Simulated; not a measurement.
# Lattice dynamics of (NaBr)1(AgBr)2 [001] superlattice, started as rocksalt type, part 2 of 3

Task: relax (NaBr)1(AgBr)2 [001] superlattice, started as rocksalt type, then find its harmonic phonons.

DFT PBEsol, scalar-relativistic, plane waves, PAW.

So far: Starting point; Relaxation.

The structure was built from a prototype and need not be the compound's stable phase.

## Step 2: Relaxation (continued)

ELF in the ac plane of the conventional cell at fractional y = 0.000, with atoms of Ag and Br and Na within 0.2 Å of it. It is the smooth field of the valence electrons, not physical close to the nuclei.

Ten even steps from '_' (0.02) to '@' (0.86), each cell a mean:
```
++++--________________..==++
::....__________________....
@@@@%%**--..______..==##%%@@
--++@@@@##--____..==%%@@##==
--++@@@@**--____..==%%@@##==
####**==::________..--++**##
--::::..______________..::::
%%##++--..__________::==**##
##**==::..__________..--++##
::::....____________....::::
######**==..______::++**####
..==%%@@%%++..__::##@@@@##::
--**@@@@%%==..__::**@@@@%%==
****++==::..______..--++++**
--::::..____________....::--
%%##++--..________..::==**##
##**==::..__________..--++**
::::....______________..::::
%%%%%%**--..______::++##%%%%
..--%%@@##--____..++%%@@**::
++##@@@@**::____..==##@@%%**
%%##**==::________..--++##%%
::..____________________....
==**++..______________::++++
```
Columns run along a (4.1 Å), rows up along c (17.2 Å), edges of the conventional cell, whose origin can differ from the input's. Atoms in or near the plane, at fractional coordinates: Ag at (0.00, 0.66), Ag at (0.00, 0.34), Br at (0.00, 0.50), Br at (0.00, 0.17), Br at (0.00, 0.83), Na at (0.00, 0.00).

In this step the volume went from 24.85 to 23.62 Å³/atom.

## Step 3: Relaxing to small forces for the phonons

Phonons need a cell at rest on their own settings, so the relaxation is repeated with tight tolerances on forces and stress on the k mesh and occupations of the first response run.

input.yaml reads:

```yaml
crystal:
  lattice:
    - [2.8703162641, 2.8703162641, 0.0]
    - [-2.8703162641, 2.8703162641, 0.0]
    - [2.8703162641, 0.0, 8.5991934818]
  atoms:
    - { symbol: Ag, position: [0.3352477119, 0.6647522881, 0.3295045762] }
    - { symbol: Ag, position: [0.6647522881, 0.3352477119, 0.6704954238] }
    - { symbol: Br, position: [0.5, 0.5, 0.0] }
    - { symbol: Br, position: [0.8288266392, 0.1711733608, 0.3423467215] }
    - { symbol: Br, position: [0.1711733608, 0.8288266392, 0.6576532785] }
    - { symbol: Na, position: [0.0, 0.0, 0.0] }
kpoints:
  mp_grid: { grid: [8, 8, 8] }
hamiltonian:
  xc: pbesol
scf:
  occupations: { method: fixed }
output:
  forces: true
  stress: true
  eigenvalues: true
  write_density: true
  write_potential: true
  elf: true
  volumetric_format: npy
relax:
  adjacent_minimum: "off"
  f_tol: 0.001
  max_steps: 60
  cell: { stress_tol: 0.01 }
```

Run with:

```
dft run input.yaml --threads 8 --pin off --max-ram 14336MiB --backend cpu --events-out ev --progress --plain --runs-dir out
```

Numbers of over 12 decimals in the logs are rounded to 6 here.

What it wrote:

```text
[...]
Crystal: 6 atoms, lattice volume = 141.693 Å³
Basis set: ecut = 420 eV, 2785 PW (Γ), exchange–correlation on 60×60×128 points (8 copies of the dense FFT grid, shifted against one another)
Bands: 41, of which v1, the nominal top of the filled ones, is band 34 counted from 1 (33 counted from 0)
Symmetry: 16 space group operations
[...]
k-points: 59 of 512
[...]
cell:  # Å, volume = 141.6742 Å³
    - [2.871238, 2.871238, 0.0]
    - [-2.871238, 2.871238, 0.0]
    - [2.871238, 0, 8.592555]
  atoms:
    - { symbol: Ag, position: [0.335332, 0.664668, 0.329336] }
    - { symbol: Ag, position: [0.664668, 0.335332, 0.670664] }
    - { symbol: Br, position: [0.5, 0.5, 0.0] }
    - { symbol: Br, position: [0.828810, 0.171190, 0.342380] }
    - { symbol: Br, position: [0.171190, 0.828810, 0.657620] }
    - { symbol: Na, position: [0, 0, 0.0] }
[key lines of the parts left out:]
SCF converged after 9 iterations
Free energy (F): -24733.942023 eV
Fermi energy:    6.708784 eV
P = ⅓ Tr σ = -0.0015 GPa (-0.015 kbar)
```

Wall time 13 s (8 threads of Arm Neoverse V1, shared host); peak memory 0.75 GiB; 100 s of CPU time.

Little changed from the start: no atom moved by 0.005 Å and no cell edge by 0.1 %.

Numbers from this step:

```yaml
pressure: -0.001496 GPa
gap_on_the_k_mesh: 0.9342 eV
volume_per_atom: 23.61 Å³
direct_gap_on_mesh: 2.670 eV
```

ELF in the ac plane of the conventional cell at fractional y = 0.000, with atoms of Ag and Br and Na within 0.2 Å of it. It is the smooth field of the valence electrons, not physical close to the nuclei.

Values, 24 rows by 14 columns, each cell a mean:
```
0.47 0.50 0.35 0.07 0.02 0.03 0.04 0.04 0.03 0.02 0.02 0.18 0.44 0.49
0.19 0.16 0.12 0.07 0.04 0.02 0.02 0.02 0.02 0.02 0.05 0.09 0.14 0.18
0.81 0.79 0.72 0.56 0.30 0.12 0.04 0.03 0.06 0.17 0.42 0.64 0.76 0.81
0.28 0.47 0.77 0.81 0.61 0.29 0.09 0.05 0.14 0.41 0.73 0.84 0.67 0.36
0.29 0.49 0.77 0.81 0.60 0.28 0.08 0.05 0.14 0.41 0.72 0.83 0.67 0.37
0.65 0.63 0.56 0.43 0.23 0.09 0.03 0.02 0.05 0.14 0.32 0.49 0.59 0.64
0.27 0.24 0.19 0.13 0.08 0.04 0.03 0.02 0.03 0.05 0.10 0.15 0.21 0.26
0.70 0.61 0.47 0.28 0.14 0.08 0.05 0.05 0.06 0.10 0.19 0.36 0.53 0.66
0.65 0.57 0.43 0.26 0.14 0.08 0.05 0.05 0.06 0.10 0.18 0.34 0.49 0.61
0.24 0.21 0.17 0.13 0.08 0.05 0.03 0.02 0.03 0.06 0.10 0.15 0.19 0.23
0.68 0.68 0.64 0.54 0.37 0.18 0.05 0.03 0.09 0.25 0.45 0.59 0.66 0.68
0.17 0.39 0.76 0.86 0.75 0.47 0.13 0.06 0.25 0.60 0.81 0.86 0.63 0.26
0.35 0.55 0.80 0.83 0.71 0.42 0.11 0.05 0.22 0.55 0.78 0.84 0.71 0.43
0.55 0.53 0.49 0.39 0.25 0.11 0.03 0.02 0.06 0.17 0.32 0.44 0.51 0.55
0.30 0.27 0.20 0.14 0.09 0.05 0.03 0.03 0.04 0.07 0.11 0.16 0.23 0.29
0.73 0.63 0.48 0.29 0.15 0.08 0.05 0.05 0.06 0.10 0.20 0.38 0.55 0.68
0.61 0.54 0.41 0.24 0.13 0.07 0.05 0.04 0.06 0.09 0.17 0.31 0.47 0.58
0.24 0.22 0.18 0.13 0.07 0.04 0.02 0.02 0.03 0.05 0.09 0.15 0.20 0.23
0.75 0.75 0.70 0.57 0.34 0.13 0.04 0.03 0.06 0.20 0.44 0.64 0.73 0.75
0.12 0.33 0.73 0.83 0.63 0.30 0.09 0.05 0.15 0.44 0.75 0.84 0.59 0.20
0.48 0.64 0.82 0.79 0.57 0.25 0.08 0.05 0.13 0.37 0.69 0.82 0.75 0.54
0.70 0.68 0.60 0.43 0.21 0.08 0.03 0.02 0.04 0.12 0.30 0.51 0.64 0.69
0.20 0.15 0.08 0.03 0.02 0.02 0.02 0.02 0.02 0.02 0.02 0.05 0.11 0.17
0.42 0.52 0.44 0.11 0.02 0.03 0.04 0.04 0.04 0.02 0.03 0.25 0.52 0.48
```
Columns run along a (4.1 Å), rows up along c (17.2 Å), edges of the conventional cell, whose origin can differ from the input's. Atoms in or near the plane, at fractional coordinates: Ag at (0.00, 0.66), Ag at (0.00, 0.34), Br at (0.00, 0.50), Br at (0.00, 0.17), Br at (0.00, 0.83), Na at (0.00, 0.00).

Valence density in the ac plane of the conventional cell at fractional y = 0.000, with atoms of Ag and Br and Na within 0.2 Å of it. It is the smooth field of the valence electrons, not physical close to the nuclei.

Values in e/Å³, 24 rows by 14 columns, each cell a mean:
```
 8  4  1  0  0  0  0  0  0  0  0  0  2  6
 0  0  0  0  0  0  0  0  0  0  0  0  0  0
 1  0  0  0  0  0  0  0  0  0  0  0  0  1
 1  1  1  1  0  0  0  0  0  0  0  1  1  1
 1  1  1  1  0  0  0  0  0  0  0  1  1  1
 1  0  0  0  0  0  0  0  0  0  0  0  0  1
 1  1  0  0  0  0  0  0  0  0  0  0  0  1
14  9  4  1  0  0  0  0  0  0  0  2  6 11
11  7  3  1  0  0  0  0  0  0  0  1  5  9
 1  0  0  0  0  0  0  0  0  0  0  0  0  1
 1  1  0  0  0  0  0  0  0  0  0  0  0  1
 1  1  1  1  0  0  0  0  0  0  0  1  1  1
 1  1  1  1  0  0  0  0  0  0  0  1  1  1
 0  0  0  0  0  0  0  0  0  0  0  0  0  0
 2  1  0  0  0  0  0  0  0  0  0  0  1  1
15 10  4  1  0  0  0  0  0  0  0  2  6 13
10  6  2  1  0  0  0  0  0  0  0  1  4  8
 0  0  0  0  0  0  0  0  0  0  0  0  0  0
 1  1  0  0  0  0  0  0  0  0  0  0  1  1
 0  1  1  1  0  0  0  0  0  0  0  1  1  1
 1  1  1  0  0  0  0  0  0  0  0  1  1  1
 0  0  0  0  0  0  0  0  0  0  0  0  0  0
 0  0  0  0  0  0  0  0  0  0  0  0  0  0
12  7  1  0  0  0  0  0  0  0  0  0  3  9
```
Columns run along a (4.1 Å), rows up along c (17.2 Å), edges of the conventional cell, whose origin can differ from the input's. Atoms in or near the plane, at fractional coordinates: Ag at (0.00, 0.66), Ag at (0.00, 0.34), Br at (0.00, 0.50), Br at (0.00, 0.17), Br at (0.00, 0.83), Na at (0.00, 0.00).

Electrostatic potential energy in the ac plane of the conventional cell at fractional y = 0.000, with atoms of Ag and Br and Na within 0.2 Å of it. With pseudopotentials it is smooth inside the atoms' cores, unlike the true potential.

Values in eV, 24 rows by 14 columns, each cell a mean:
```
-37 -23  -3   6   8  10  11  11  10   9   7   3 -10 -31
  6   7   8   9  10  11  11  11  11  11  10   9   8   7
 -2   2   6   9  11  11  11  12  11  11  10   8   5   0
-60 -53 -29   0   8  11  11  11  11  10   6 -10 -40 -58
-60 -52 -28   0   8  11  11  11  11  10   7 -10 -40 -57
 -1   2   7  10  11  12  12  12  12  11  11   9   5   1
 -3   0   5   9  10  11  12  12  12  11  10   7   3  -1
-31 -27 -17  -2   7  10  11  11  11   9   5  -9 -22 -30
-29 -24 -15   0   8  10  11  11  11  10   5  -7 -19 -27
  1   3   6   9  10  11  11  12  11  11  10   8   5   2
 -7  -2   5   9  10  11  11  11  11  11  10   7   2  -5
-63 -57 -33  -1   8  10  11  11  11  10   6 -13 -45 -61
-55 -47 -23   2   9  10  11  11  11  10   7  -7 -34 -52
  2   5   8  10  11  11  11  11  11  11  10   9   6   3
 -5  -3   3   8  10  11  11  12  11  11   9   6   1  -4
-33 -28 -18  -3   7  10  11  11  11   9   4 -10 -23 -31
-27 -22 -13   1   8  10  11  11  11  10   6  -5 -17 -25
  3   5   7  10  11  11  12  12  12  11  10   9   6   4
-13  -7   3   8  11  11  12  12  12  11  10   7  -1 -10
-65 -60 -36  -2   8  11  11  11  11  10   6 -15 -49 -64
-50 -40 -18   3   9  11  11  11  11  10   7  -4 -28 -46
  5   7   8  10  11  11  11  12  11  11  11   9   8   6
  3   5   7   9  10  11  11  11  11  10   9   8   6   4
-52 -35  -8   5   8  10  11  11  10   9   7   1 -18 -45
```
Columns run along a (4.1 Å; values clipped at the 3rd and 97th percentile), rows up along c (17.2 Å), edges of the conventional cell, whose origin can differ from the input's. Atoms in or near the plane, at fractional coordinates: Ag at (0.00, 0.66), Ag at (0.00, 0.34), Br at (0.00, 0.50), Br at (0.00, 0.17), Br at (0.00, 0.83), Na at (0.00, 0.00).

The largest force component left is 0.63 meV/Å and the pressure is -0.001 GPa, within the tolerances set. The cell now holds 23.61 Å³/atom.

(Part 2 of 3 ends here.)

[Logs are printed without paths, hosts, clocks, repeated set-up lines and the standing remarks that a program may print on its own settings, such as how far it seeks lower states.]

[Hosts, paths, dates, database ids (printed as entryN), source tags and the programs' standing remarks are cut or masked in the printed files.]
